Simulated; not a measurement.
Entries from a set of simulations; values are calculated unless marked as measured.

The stack of 1T-HfS2 under 2H-NbSeTe, upper layer turned by 180° between two gates. The cell holds 6 atoms: 2 S, 1 Hf, 1 Te, 1 Nb and 1 Se. Cell: a = 3.519 Å, b = 3.519 Å, c = 49.395 Å, α = 90.0°, β = 90.0°, γ = 120.0°. Regions: layer 1: 1T-HfS2, 3 atoms (2 S and 1 Hf); layer 2: 2H-NbSeTe, 3 atoms (1 Te, 1 Nb and 1 Se). Vacuum lies along c. The calculation used plane-wave DFT, PBEsol-D3(BJ), built-in PAW (and 2 further levels or steps), with cutoff 420 eV, 24×24×1 k-mesh, Fermi-Dirac occupations, smearing width 0.05 eV, 2 layers, stack of 1T-HfS2 under 2H-NbSeTe, upper layer turned by 180°, gates two, opposite, displacement field 0, PAW set soft 2, distance from the layer to a gate 4 Å in one of its runs. The gap with uncharged gates is none and the electrostatic distance between the gates is 6.31 Å. The geometric distance between the gates is 17.4 Å and the gap at 5.43 V/nm is none. It took 9 runs, 30 min in all on 4 threads of Arm Neoverse V1, shared host (the runs of this entry). The stack has no gap, with or without a field of 5.4 V/nm. The layers screen the field: the voltage is that of a vacuum gap 11.1 Å narrower than the real distance. The program's warnings: xc potential rough in thin density. The first relaxation ran with spin and lost its moment, and the later runs have none; other magnetic states were not tried. Spin-orbit coupling is left out, which matters for the bands of elements this heavy.

[Hosts, paths, dates, database ids (printed as entryN), source tags and the programs' standing remarks are cut or masked in the printed files.]

[Maps of the electrostatic potential energy from the program leave out the sawtooth potential of an applied field or a dipole correction, so their vacuum need not be flat; planar profiles and work functions include it.]
